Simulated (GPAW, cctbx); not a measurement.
## By hand: from a DFT structure factor to an extinction distance in CsHgCl3

CsHgCl3, Pm-3m (no. 221), a = 5.4067 Å, b = 5.4067 Å, c = 5.4067 Å, α = 90.00°, β = 90.00°, γ = 90.00°.

```
atom  mult.    x    y    z
 Hg1      1  1/2  1/2  1/2
 Cs1      1    0    0    0
 Cl1      3    0  1/2  1/2
```

The structure was built from the perovskite structure type, with a starting volume within about 10 % of a database entry's, and then relaxed; it need not be the stable form.

A DFT run (GPAW, PBE, 450 eV, 4×4×4 k-points, Fermi–Dirac width 0.05 eV) gives the static X-ray structure factor of 010 as 40.752 e for the conventional cell; superposed free atoms give 40.880 e. **Problem.** Find the Fourier component V of the crystal potential and the two-beam extinction distance at 80 kV in both cases.

## Step 1: Geometry

The cell volume is Ω = 158.05 Å³ and d(010) = 5.4067 Å, so g = 1/d = 0.1850 Å⁻¹.

## Step 2: The nuclei

Electrons feel nuclei as well as electrons, so the nuclear charges are summed with the same phases.

Phase sums Σ exp(2πi h·x), turned so that the total is real and positive: Hg +1.000, Cs -1.000, Cl +1.000. Then F_Z = 80 × (+1.000) + 55 × (-1.000) + 17 × (+1.000) = 42.00 e. The electron term has the same sign for this reflection.

## Step 3: Mott–Bethe

Poisson's equation, term by term, gives V = (e/4πε₀)(F_Z − F)/(πΩg²), with e/4πε₀ = 14.3996 V Å.

The prefactor is 14.3996 × 5.4067²/(π × 158.05) = 0.84774 V per electron. Free atoms: (42.00 − 40.880) × 0.84774 = 0.949 V. Crystal: (42.00 − 40.752) × 0.84774 = 1.058 V. F changes by -0.31 % and V by +11.4 %: the same 0.13 e is measured against F_Z − F = 1.1 e in place of F = 40.9 e.

## Step 4: Extinction distance

In the two-beam case ξ = 1/(λU) with U = 2γm₀eV/h², that is ξ = 150.41 V Å²/(γλV).

At 80 kV, λ = 0.04176 Å and γ = 1.1566. Free atoms: ξ = 3280 Å. Crystal: ξ = 2944 Å. The thickness fringes go as sin²(πt/ξ), so the two patterns slip by a quarter of a period when t|1/ξ₁ − 1/ξ₀| = 1/4, at t ≈ 718 nm. Thermal motion, absorption and many-beam coupling, left out here, change a real pattern.

## Step 5: Answer

V(010) is 1.06 V against 0.95 V, and ξ is 2944 against 3280 Å. Limits: static atoms, two beams.

Run times and hardware (CsHgCl3), on shared hosts:

| program | run | level | atoms | k-mesh | cutoff | hardware | wall time |
| --- | --- | --- | --- | --- | --- | --- | --- |
| GPAW | relaxation | PBE | 5 | 3×3×3 | 570 eV | 4 MPI ranks of Intel Xeon Platinum 8488C (Sapphire Rapids) | 18 s |
| GPAW | SCF and density | PBE | 5 | 4×4×4 | 450 eV | 4 MPI ranks of Intel Xeon Platinum 8488C (Sapphire Rapids) | 8.3 s |
| cctbx | structure factors | – | – | – | – | 1 thread of Intel Xeon Platinum 8488C (Sapphire Rapids) | 0.27 s |

Each time is that of one step. Some steps read the files of earlier runs, which need not all be listed here.

[Outputs are excerpts: Python notices, other lines and further rows are left out; steps that failed or that the build refused (PBEsol, TPSS) are not shown.]

[Logs are printed without paths, hosts, clocks, repeated set-up lines and the standing remarks that a program may print on its own settings, such as how far it seeks lower states.]
